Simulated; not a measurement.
# Dielectric response of Li2Se (111) films, part 5 of 5

Aim: the electronic and static ε of antifluorite Li2Se (111) from films of several thicknesses in a field.

Plane-wave DFT, PBE, built-in PAW (set soft_1); PAW set soft_1 (the session's first sound run).

So far. Step 21 (Relaxing in the field, 15 atoms, units 5, field -0.05 …): The dipole is -0.0700 e·Å, and the gap on the mesh 3.165 eV. Step 22 (Response with the atoms relaxed, 15 atoms, units 5): The induced dipole is that of a conductor 16.26 Å thick.

## Step 25: The bulk crystal

This step: plane-wave DFT, PBE, built-in PAW (set soft_1); PAW set soft_1.

System of this step: antifluorite Li2Se. Symmetry: Fm-3m, No. 225, cubic system. The conventional cell has a = 6.000 Å, b = 6.000 Å, c = 6.000 Å, α = 90.00°, β = 90.00°, γ = 90.00°. Nearest to Se lie 8 Li at 2.60 Å. Li has 4 Se at 2.60 Å nearest. Farther neighbours and most contacts between anions are not listed.

Band edges are better read in the bulk than in a thin slab, where confinement and surface states shift them. The bulk run gives them against its mean potential.

File input.yaml:

```yaml
crystal:
  lattice:
    - [0.0, 3.0, 3.0]
    - [3.0, 0.0, 3.0]
    - [3.0, 3.0, 0.0]
  atoms:
    - { symbol: Se, position: [0.0, 0.0, 0.0] }
    - { symbol: Li, position: [0.25, 0.25, 0.25] }
    - { symbol: Li, position: [0.75, 0.75, 0.75] }
kpoints:
  mp_grid: { grid: [8, 8, 8] }
  band_path: { path: [VBM, CBM], npoints: 1 }
hamiltonian:
  xc: pbe
  pseudopotentials: { kind: paw, paw: { folder: soft_1 } }
scf:
  occupations: { method: fixed }
  convergence: { dr2_threshold: 1.0e-09 }
output:
  eigenvalues: true
checkpoint:
  write: bulk.run
  compress: false
  write_wavefunctions: false
```

The run is started by

```
> dft run input.yaml --threads 4 --pin off --max-ram 8192MiB --backend cpu --events-out ev --progress --plain --runs-dir out
```

Numbers of over 12 decimals in the logs are rounded to 6 here.

Output:

```text
[...]
Crystal: 3 atoms, lattice volume = 54.000 Å³
Basis set: ecut = 420 eV, 1067 PW (Γ)
Bands: 15, of which v1, the nominal top of the filled ones, is band 11 counted from 1 (10 counted from 0)
Symmetry: 48 space group operations
[...]
k-points: 29 of 512
[...]
SCF iter   1: F=—  HF=-5882.282648 eV  |F-HF|=—  |Δ(HF+E_count)|=         —  Δρ=3.18e-2  dr2=3.06e-1  ethr=3.10e-3  ⟨swp⟩=3.8  Hψ=1786  notcnv=0  defer=30
[...]
SCF iter   8: F=-5882.276448 eV  HF=-5882.276448 eV  |F-HF|=9.09e-12  |Δ(HF+E_count)|=   1.20e-9  Δρ=1.21e-7  dr2=1.44e-11  ethr=1.72e-12  ⟨swp⟩=1.0  Hψ=1305  notcnv=0
SCF 1 converged in 8 iterations: F = -5882.276448 eV  dr2 = 1.44e-11
[...]
SCF converged after 8 iterations
Free energy (F): -5882.276448 eV
[...]
Internal energy: -5882.276448 eV  (E = F + TS)
E sigma→0 (E₀):  -5882.276448 eV
Fermi energy:    3.225449 eV
[...]
--- Band table (eV; the first three rows and the last of 29) ---
  k-point 0: bands = [... 7 lower, -8.1739, 3.2254, 3.2254, 3.2254, 6.6167, 8.8557, 8.8557, 8.8557]
  k-point 1: bands = [... 7 lower, -8.1253, 2.5728, 3.1333, 3.1333, 7.1074, 9.0848, 9.0848, 9.2193]
  k-point 2: bands = [... 7 lower, -8.0016, 1.4660, 2.9354, 2.9354, 7.7589, 9.3977, 9.3977, 10.1180]
  k-point 28: bands = [... 7 lower, -7.6912, 1.3223, 1.3223, 1.4702, 8.3836, 9.6190, 11.2713, 11.2713]
```

The job ended after 1.8 s (4 threads of Arm Neoverse N1, shared host; peak memory 0.3 GiB).

This step gave:

- gap on the k-mesh: 2.979 eV
- gap along the path: 2.979 eV
- smallest direct gap along the path: 3.391 eV
- gap, the smaller of path and mesh: 2.979 eV

The gap is 2.98 eV.

## Step 26: Band edges against the vacuum, levels PBE

This step: plane-wave DFT, PBE, built-in PAW (set soft_1); band edges against the vacuum, bulk levels by PBE; PAW set soft_1.

System of this step: Li2Se (111), 5 units. The cell holds 15 atoms: 10 Li and 5 Se. Its edges and angles: a = 4.243 Å, b = 4.243 Å, c = 33.588 Å, α = 90.0°, β = 90.0°, γ = 120.0°. It derives from Li2Se (antifluorite Li2Se). Vacuum lies along c.

The averaged potential in the middle of the thickest slab ties the bulk's levels to the vacuum level.

File align.yaml:

```yaml
surface:
  bulk: { run: bulk.run }
  slab: { run: rel5.run, axis: 3 }
  face: plus
  period: 3.4641
```

The run is started by

```
> dft align-bands align.yaml -- --threads 4 --pin off
```

Output:

```text
plus face
ionisation energy 4.525 eV
electron affinity 1.546 eV
  bulk: levels by pbe on the potential of pbe; from 15.06 to 18.53 Å its average varies by 0.0090 eV and climbs by -0.0000; the bulk's density to 0.15 %; the bulk's run parts from the cell's at basis.xc_grid
  vacuum: slopes by 0.0000 eV/Å; line-up 4.5446 eV
  the slab's own level stands -0.053 eV from the bulk's
  of the slab's run: published_levels_not_confirmed; its band edges are its mesh's, and a band can turn off it. A run with kpoints.band_path: { path: [VBM, CBM], npoints: 1 } finds the zone's
```

It took 0.08 s on 4 threads.

Numbers from this step:

| Item | Value |
| --- | --- |
| ionisation energy | 4.525 eV |
| electron affinity | 1.546 eV |
| slab level shift | -0.05301 eV |

Check by hand: ionisation energy less affinity, 4.53 − (1.55) = 2.98 eV, is the bulk gap at this level.

The program warns that the averaged potential varies by 0.01 eV in the slab's middle, which these edges carry as an error.

## Step 27: The bulk with HSE06

This step: plane-wave DFT, HSE06, built-in PAW (set soft_1); PAW set soft_1.

System of this step: antifluorite Li2Se. The structure is cubic, space group Fm-3m (No. 225). The conventional cell has a = 6.000 Å, b = 6.000 Å, c = 6.000 Å, α = 90.00°, β = 90.00°, γ = 90.00°. Se has 8 Li at 2.60 Å nearest. Li has 4 Se at 2.60 Å nearest. Farther neighbours and most contacts between anions are not listed.

A hybrid functional removes part of the gap error, and is affordable in the small bulk cell.

input.yaml, the sections that differ from step 25:

```yaml
kpoints:
  mp_grid: { grid: [6, 6, 6] }
hamiltonian:
  xc: hse06
  pseudopotentials: { kind: paw, paw: { folder: soft_1 } }
scf:
  occupations: { method: fixed }
  convergence: { dr2_threshold: 1.0e-08 }
checkpoint:
  write: bulk-hse.run
  compress: false
  write_wavefunctions: false
# crystal, output: as in step 25
```

The run is started by

```
> dft run input.yaml --threads 4 --pin off --max-ram 8192MiB --backend cpu --events-out ev --progress --plain --runs-dir out
```

Output:

```text
[...]
davidson cushion auto → on  (no smearing: the cushion is to keep the highest requested band from converging to the state above it; pin scf.eigensolver.cushion to override)
Crystal: 3 atoms, lattice volume = 54.000 Å³
Basis set: ecut = 420 eV, 1067 PW (Γ)
Bands: 15, of which v1, the nominal top of the filled ones, is band 11 counted from 1 (10 counted from 0)
Symmetry: 48 space group operations
[...]
k-points: 16 of 216
[...]
SCF iter   1: F=—  HF=-5882.273316 eV  |F-HF|=—  |Δ(HF+E_count)|=         —  Δρ=3.18e-2  dr2=3.06e-1  ethr=1.00e-1  ⟨swp⟩=6.9  Hψ=819  notcnv=0
[...]
SCF iter   4: F=-5882.276659 eV  HF=-5882.276631 eV  |F-HF|=2.73e-5  |Δ(HF+E_count)|=   2.86e-3  Δρ=3.36e-4  dr2=9.71e-5  ethr=2.49e-5  ⟨swp⟩=3.1  Hψ=750  notcnv=0
SCF 1 stopped early in 4 iterations: F = -5882.276659 eV  dr2 = 9.71e-5
[...]
Exchange kernel: α = 0.2500, screened, ω = 0.2079 Å⁻¹, Wigner–Seitz truncation, v(0) = 1046.8119 eV·Å³, q-mesh 6×6×6, nearest image of the exchange supercell L = 25.46 Å, pair-density grid 15×15×15, without the augmentation charges, whose exchange is taken in its separable form by FFT convolution over the k-point mesh (sized by the pseudopotential files, 24×24×24 at the most), smooth part of the exact exchange by density-matrix convolution
Frozen-core exchange: fock
SCF iter   1: F=—  HF=-5884.145113 eV  |F-HF|=—  |Δ(HF+E_count)|=         —  Δρ=2.64e-3  dr2=3.45e-3  ethr=4.42e-6  ⟨swp⟩=5.6  Hψ=1096  notcnv=0
[...]
SCF iter   5: F=-5884.143556 eV  HF=-5884.143557 eV  |F-HF|=1.26e-7  |Δ(HF+E_count)|=   2.01e-5  Δρ=1.46e-5  dr2=9.67e-7  ethr=6.60e-8  ⟨swp⟩=3.0  Hψ=776  notcnv=0
SCF 2 stopped early in 5 iterations: F = -5884.143556 eV  dr2 = 9.67e-7
hybrid outer 1: dexx = +3.362e-3 eV, tail = 3.96e-5 eV
[...]
Frozen-core exchange: fock
SCF iter   1: F=—  HF=-5884.143720 eV  |F-HF|=—  |Δ(HF+E_count)|=         —  Δρ=3.91e-5  dr2=3.84e-7  ethr=8.99e-7  ⟨swp⟩=2.1  Hψ=546  notcnv=0
[...]
SCF iter   3: F=-5884.143720 eV  HF=-5884.143720 eV  |F-HF|=4.27e-9  |Δ(HF+E_count)|=   4.39e-9  Δρ=6.95e-6  dr2=8.85e-9  ethr=1.69e-10  ⟨swp⟩=2.3  Hψ=550  notcnv=0
SCF 3 converged in 3 iterations: F = -5884.143720 eV  dr2 = 8.85e-9
hybrid outer 2: dexx = +5.293e-7 eV, tail = 2.54e-8 eV, Δε = 2.68e-3 eV (about 1.24e-4 eV left of the loop's levels)
hybrid SCF converged: 2 outer / 8 inner (+4 warm-up), last move |dexx| = 5.29e-7 eV, tail = 2.54e-8 eV
[...]
Free energy (F): -5884.143720 eV
Frozen-core exchange: fock
[...]
Internal energy: -5884.143720 eV  (E = F + TS)
E sigma→0 (E₀):  -5884.143720 eV
Fermi energy:    2.587894 eV
[...]
--- Band table (eV; the first three rows and the last of 16) ---
  k-point 0: bands = [... 7 lower, -9.8650, 2.5879, 2.5879, 2.5879, 6.9405, 9.2485, 9.2485, 9.2485]
  k-point 1: bands = [... 7 lower, -9.7668, 1.5073, 2.4249, 2.4249, 7.6939, 9.6290, 9.6290, 9.9068]
  k-point 2: bands = [... 7 lower, -9.5530, 0.0167, 2.1436, 2.1436, 8.4511, 9.7572, 9.7572, 11.1496]
  k-point 15: bands = [... 7 lower, -9.2988, 0.2809, 0.7559, 0.7915, 7.7381, 10.7058, 11.2976, 13.0665]
```

Wall time 11 s (4 threads); peak memory 1.6 GiB.

Numbers from this step:

```
gap on the k-mesh : 3.821 eV
```

The gap is 3.82 eV.

## Step 28: Band edges against the vacuum, levels HSE06

This step: plane-wave DFT, PBE, built-in PAW (set soft_1); band edges against the vacuum, bulk levels by HSE06; PAW set soft_1.

System of this step: Li2Se (111), 5 units. The cell holds 15 atoms: 10 Li and 5 Se. Cell: a = 4.243 Å, b = 4.243 Å, c = 33.588 Å, α = 90.0°, β = 90.0°, γ = 120.0°. It derives from Li2Se (antifluorite Li2Se). Vacuum lies along c.

The same line-up with the hybrid's levels.

File align.yaml:

```yaml
surface:
  bulk: { run: bulk.run, levels_from: { run: bulk-hse.run } }
  slab: { run: rel5.run, axis: 3 }
  face: plus
  period: 3.4641
```

The run is started by

```
> dft align-bands align.yaml -- --threads 4 --pin off
```

Output:

```text
plus face
ionisation energy 5.163 eV
electron affinity 1.342 eV
  bulk: levels by hse06 on the potential of pbe; from 15.06 to 18.53 Å its average varies by 0.0090 eV and climbs by -0.0000; the bulk's density to 0.15 %; the bulk's run parts from the cell's at basis.xc_grid, basis.xc_grid of the levels' run
  vacuum: slopes by 0.0000 eV/Å; line-up 4.5446 eV
  of the bulk's run: of the levels' run: its band edges are its mesh's, and a band can turn off it. A run with kpoints.band_path: { path: [VBM, CBM], npoints: 1 } finds the zone's
[...]
```

It took 0.11 s on 4 threads.

This step gave:

```yaml
ionisation_energy: 5.163 eV
electron_affinity: 1.342 eV
```

Check by hand: ionisation energy less affinity, 5.16 − (1.34) = 3.82 eV, is the bulk gap at this level.

The program warns that the averaged potential varies by 0.01 eV in the slab's middle, which these edges carry as an error.

## Step 29: A changed input

This step: plane-wave DFT, PBE, built-in PAW (set soft_1).

System of this step: Li2Se (111), 2 units. The cell holds 6 atoms: 4 Li and 2 Se. Cell: a = 4.243 Å, b = 4.243 Å, c = 23.196 Å, α = 90.0°, β = 90.0°, γ = 120.0°. It derives from Li2Se (antifluorite Li2Se). Vacuum lies along c.

A run with a changed input: it repeats the earlier run at 0.05 V/Å, 2 units with kpoints.mp_grid.grid from [6, 6, 1] to [2, 2, 1] and basis.ecutwfc to 36.7 Ry.

File input.yaml:

```yaml
crystal:
  lattice:
    - [4.2426406861, -2.9e-09, 0.0]
    - [-2.1213203406, 3.6742346148, 0.0]
    - [0.0, 0.0, 23.1961524227]
  atoms:
    - { symbol: Li, position: [0.6666666667, 0.3333333333, 0.3963403985] }
    - { symbol: Se, position: [0.3333333333, 0.6666666667, 0.4237330879] }
    - { symbol: Li, position: [0.0, 0.0, 0.4642756741] }
    - { symbol: Li, position: [0.3333333333, 0.6666666667, 0.5357243257] }
    - { symbol: Se, position: [0.0, 0.0, 0.576266912] }
    - { symbol: Li, position: [0.6666666667, 0.3333333333, 0.6036596019] }
kpoints:
  mp_grid: { grid: [2, 2, 1] }
hamiltonian:
  xc: pbe
  pseudopotentials: { kind: paw, paw: { folder: soft_1 } }
scf:
  occupations: { method: fixed }
  convergence: { dr2_threshold: 1.0e-10 }
efield:
  axis: 3
  dipole_correction: true
  ramp_position: 0.97
  ramp_width: 0.06
  amplitude: 0.05
output:
  write_potential: true
  write_density: true
  volumetric_format: npy
basis:
  ecutwfc: "36.7 Ry"
```

The run is started by

```
> dft run input.yaml --threads 4 --pin off --max-ram 8192MiB --backend cpu --events-out ev --progress --plain --runs-dir out
```

Output:

```text
[...]
Crystal: 6 atoms, lattice volume = 361.592 Å³
Basis set: ecut = 499.328938 eV, 9187 PW (Γ)
Bands: 28, of which v1, the nominal top of the filled ones, is band 22 counted from 1 (21 counted from 0)
Symmetry: 6 space group operations
k-points: 2 of 4
[...]
SCF iter   1: F=—  HF=-11764.711087 eV  |F-HF|=—  |Δ(HF+E_count)|=         —  Δρ=1.73e-2  dr2=3.98e0  ethr=3.10e-3  p=0.032 e·Å  D=1.60e-2 V/Å  ΔV_dip=-0.37 eV  dr2_dipole=1.39e-4  V_vac-E_F(+/−)=9.62/8.93 eV  ⟨swp⟩=5.5  Hψ=217  notcnv=0  defer=8
[...]
SCF iter  13: F=-11763.351993 eV  HF=-11763.351993 eV  |F-HF|=5.46e-12  |Δ(HF+E_count)|=  1.20e-10  Δρ=6.54e-8  dr2=1.26e-11  ethr=1.00e-12  p=0.026 e·Å  D=1.30e-2 V/Å  ΔV_dip=-0.30 eV  dr2_dipole=4.48e-15  V_vac-E_F(+/−)=4.96/4.20 eV  ⟨swp⟩=3.0  Hψ=135  notcnv=0
SCF 1 converged in 13 iterations: F = -11763.351993 eV  dr2 = 1.26e-11
[...]
SCF converged after 13 iterations
[...]
Free energy (F): -11763.351993 eV
[...]
Internal energy: -11763.351993 eV  (E = F + TS)
E sigma→0 (E₀):  -11763.351993 eV
Fermi energy:    -2.250083 eV
Dipole field:    D = 0.012955 V/Å  (p = 0.025888 e·Å, saw-weighted, corrected)
Work function:   not extracted (applied field tilts the vacuum); planar V_es + V_field profile in the machine report
[...]
--- Band table (eV) ---
  k-point 0: bands = [... 18 lower, -2.4964, -2.4964, -2.2501, -2.2501, 0.8906, 1.5691, 2.2040, 2.6567, ... 2 higher]
  k-point 1: bands = [... 18 lower, -3.3769, -3.2677, -2.9312, -2.6951, 1.2823, 2.6970, 2.8744, 3.3231, ... 2 higher]
```

Elapsed: 1.9 s, on 4 threads; peak memory 0.48 GiB.

```
                     quantity  this run  earlier run  difference
dipole along the normal (e·Å)   0.02589      0.02546      4.3e-4
       gap on the k-mesh (eV)     3.141        3.219      -0.079
```

What moves beyond 0.01 in its unit (for the dipole 0.5 % and 5e-5 e·Å): gap on the k-mesh (-0.0788 eV) and dipole along the normal (+0.000426 e·Å).

The change shows in the results, which are not taken further.

## Step 30: The same run with other settings

An input spoilt on purpose, to show how the run answers: it repeats the earlier run at 0.05 V/Å, 2 units with efield.ramp_width from 0.06 to 0.9, and scf.max_iter set to 50.

input.yaml, as its differences from that of step 29:

```diff
@@ -13,3 +13,3 @@
 kpoints:
-  mp_grid: { grid: [2, 2, 1] }
+  mp_grid: { grid: [6, 6, 1] }
 hamiltonian:
@@ -20,2 +20,3 @@
   convergence: { dr2_threshold: 1.0e-10 }
+  max_iter: 50
 efield:
@@ -24,3 +25,3 @@
   ramp_position: 0.97
-  ramp_width: 0.06
+  ramp_width: 0.9
   amplitude: 0.05
@@ -30,3 +31 @@
   volumetric_format: npy
-basis:
-  ecutwfc: "36.7 Ry"
```

Output:

```text
Engine: dft, aarch64-unknown-linux-gnu
Pseudopotentials: kind: paw
Pseudopotential: Li, paw, valence charge 3, recommended cutoff 420 eV (normal), soft_1/Li.paw
Pseudopotential: Se, paw, valence charge 16, recommended cutoff 420 eV (normal), soft_1/Se.paw
Functional definition: PBE
  parameter kappa = 0.804
  parameter beta = 0.066725
  exchange = pbe_x(kappa = kappa, mu = beta*pi^2/3)
  correlation = pbe_c(beta = beta)
Crystal: 6 atoms, lattice volume = 361.592 Å³
Basis set: ecut = 420 eV, 7043 PW (Γ)
Bands: 28, of which v1, the nominal top of the filled ones, is band 22 counted from 1 (21 counted from 0)
Symmetry: 6 space group operations
k-points: 7 of 36 (time reversal used)
Non-local potential: Li, projectors of the file, l = 0: 3, l = 1: 2, l = 2: 1
Non-local potential: Se, projectors of the file, l = 0: 2, l = 1: 2, l = 2: 3, l = 3: 1
PAW form: soft (Blöchl's): semilocal exchange-correlation on the pseudo side does not see the compensation charge
PAW one-centre angular grid: Li, 110 points (default); XC on 96 Gauss nodes
PAW one-centre angular grid: Se, 590 points (default); XC on 64 Gauss nodes
Initial density: superposition of atomic densities (neutral atoms: chi_scale 0, normalization atom, screened)
Initial wavefunctions: pseudopotential atomic-orbital guess
Functional: x = pbe(κ = 0.804, μ = 0.219515), c = pbe(β = 0.066725)
Error: efield: ion 0 (Li) at fractional coordinate 0.3963 along the field axis lies inside the sawtooth ramp with 2 of the planes that the density is read on at each end, [0.9575, 0.8825] — the ramp must sit in vacuum (an ion there feels the fictitious reversed slope); set or move the ramp (efield.ramp_position / ramp_width) or move the geometry
```

Run time: 0.23 s. Hardware: 4 threads; peak memory 0.3 GiB.

The input was rejected at the start.

The program's message: “Error: efield: ion 0 (Li) at fractional coordinate 0.3963 along the field axis lies inside the sawtooth ramp with 2 of the planes that the density is read on at each end, [0.9575, 0.8825] — the ramp m …”

The fault put into the input: a ramp so wide that it reaches the atoms.

## Step 31: What came out

```
electronic ε from the thickness series : 4.36
static ε from the thickness series     : 8.25
local electronic ε, middle of 5 units  : 4.35
ionisation energy, levels by PBE       : 4.53 eV
electron affinity, levels by PBE       : 1.55 eV
ionisation energy, levels by HSE06     : 5.16 eV
electron affinity, levels by HSE06     : 1.34 eV
```

In words: The films give an electronic ε of 4.36 and a static ε of 8.25. The slope of the series and the field inside the thickest film give 4.36 and 4.35, in agreement. Ions raise ε from 4.36 to 8.25. HSE06 levels deepen the valence edge by 0.64 eV on the same PBE surface dipole. The alignment warns that the averaged potential still varies by 0.01 eV in the slab's middle, which the band edges carry as an error. The in-plane lattice constants are held at typed bulk values. Semilocal functionals tend to overestimate the electronic ε a little.

[Logs are printed without paths, hosts, clocks, repeated set-up lines and the standing remarks that a program may print on its own settings, such as how far it seeks lower states.]

[Hosts, paths, dates, database ids (printed as entryN), source tags and the programs' standing remarks are cut or masked in the printed files.]

[Maps of the electrostatic potential energy from the program leave out the sawtooth potential of an applied field or a dipole correction, so their vacuum need not be flat; planar profiles and work functions include it.]
